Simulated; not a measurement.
A series of runs on SiGeH2 (chair-type functionalised monolayer).

The cell holds 4 atoms: 1 Si, 1 Ge and 2 H. Its edges and angles: a = 3.973 Å, b = 3.973 Å, c = 30.700 Å, α = 90.0°, β = 90.0°, γ = 120.0°. Vacuum lies along c.

```
Si Ge H
1.0
     3.97282    0.00000    0.00000
    -1.98641    3.44056    0.00000
     0.00000    0.00000   30.70000
Si Ge H
1 1 2
Direct
  0.33333 0.66667 0.51258
  0.66667 0.33333 0.48903
  0.33333 0.66667 0.56146
  0.66667 0.33333 0.43854
```

The structure was relaxed with PBE. The runs that relaxed it are not among those shown.

G0W0 on PBE, 6×6×1 mesh, PAW set soft_1 files, bands and screening cutoff raised together. Program: an electronic-structure code.

```csv
run,1000 / bands,G0W0 gap (eV)
"1504 bands, 135 eV",0.6649,3.147
"823 bands, 90 eV",1.215,3.147
"143 bands, 27 eV",6.993,2.942
```

**Question.** Fit the values against 1000 / bands by a straight line and predict the withheld run, 388 bands, 54 eV (1000 / bands = 2.577). How good is the prediction?

Least squares: the means are x = 2.958 and y = 3.079 eV; Σ(x − x̄)(y − ȳ) = -0.8262 and Σ(x − x̄)² = 24.58, so the slope is -0.03362.

G0W0: 3.178 −0.0336 x eV, with an r.m.s. residual of 0.007 eV. It predicts 3.091 eV; the run gave 3.095 eV, a miss of +0.004 eV, 2 % of the range of the series. The prediction is good.

With all rows in place the slope between neighbours lies between -0.03756 and -0.001201, so the series is no line and its intercept is not to be trusted; the two rows nearest to it give 3.148 eV.

Limits: not at the basis limit; coarse mesh for a sheet; no spin-orbit coupling.

Measured cost of this study's runs, whether or not they are used above (G0W0, PBE, SiGeH2, 4 atoms, k-mesh 6×6×1, cutoff 420 eV, contour deformation), all on 4 threads of AMD EPYC 9R45 (Zen 5), shared host:

| empty bands | screening cutoff | wall time |
| --- | --- | --- |
| 813 | 90 eV | 3.6 min |
| 133 | 27 eV | 10 s |
| 378 | 54 eV | 47 s |
| 1494 | 135 eV | 16 min |

[Paths, hosts, dates, memory and timing lines, banners, echoed tables and standing remarks are left out of the program output.]

[Logs are printed without paths, hosts, clocks, repeated set-up lines and the standing remarks that a program may print on its own settings, such as how far it seeks lower states.]

[Runs of the session that timed out or met a known fault of the program may be left out.]

[Cells called generated may have been cut or substituted from an entry of the Crystallography Open Database or the Materials Project.]

[Hosts, paths, dates, database ids (printed as entryN), source tags and the programs' standing remarks are cut or masked in the printed files.]
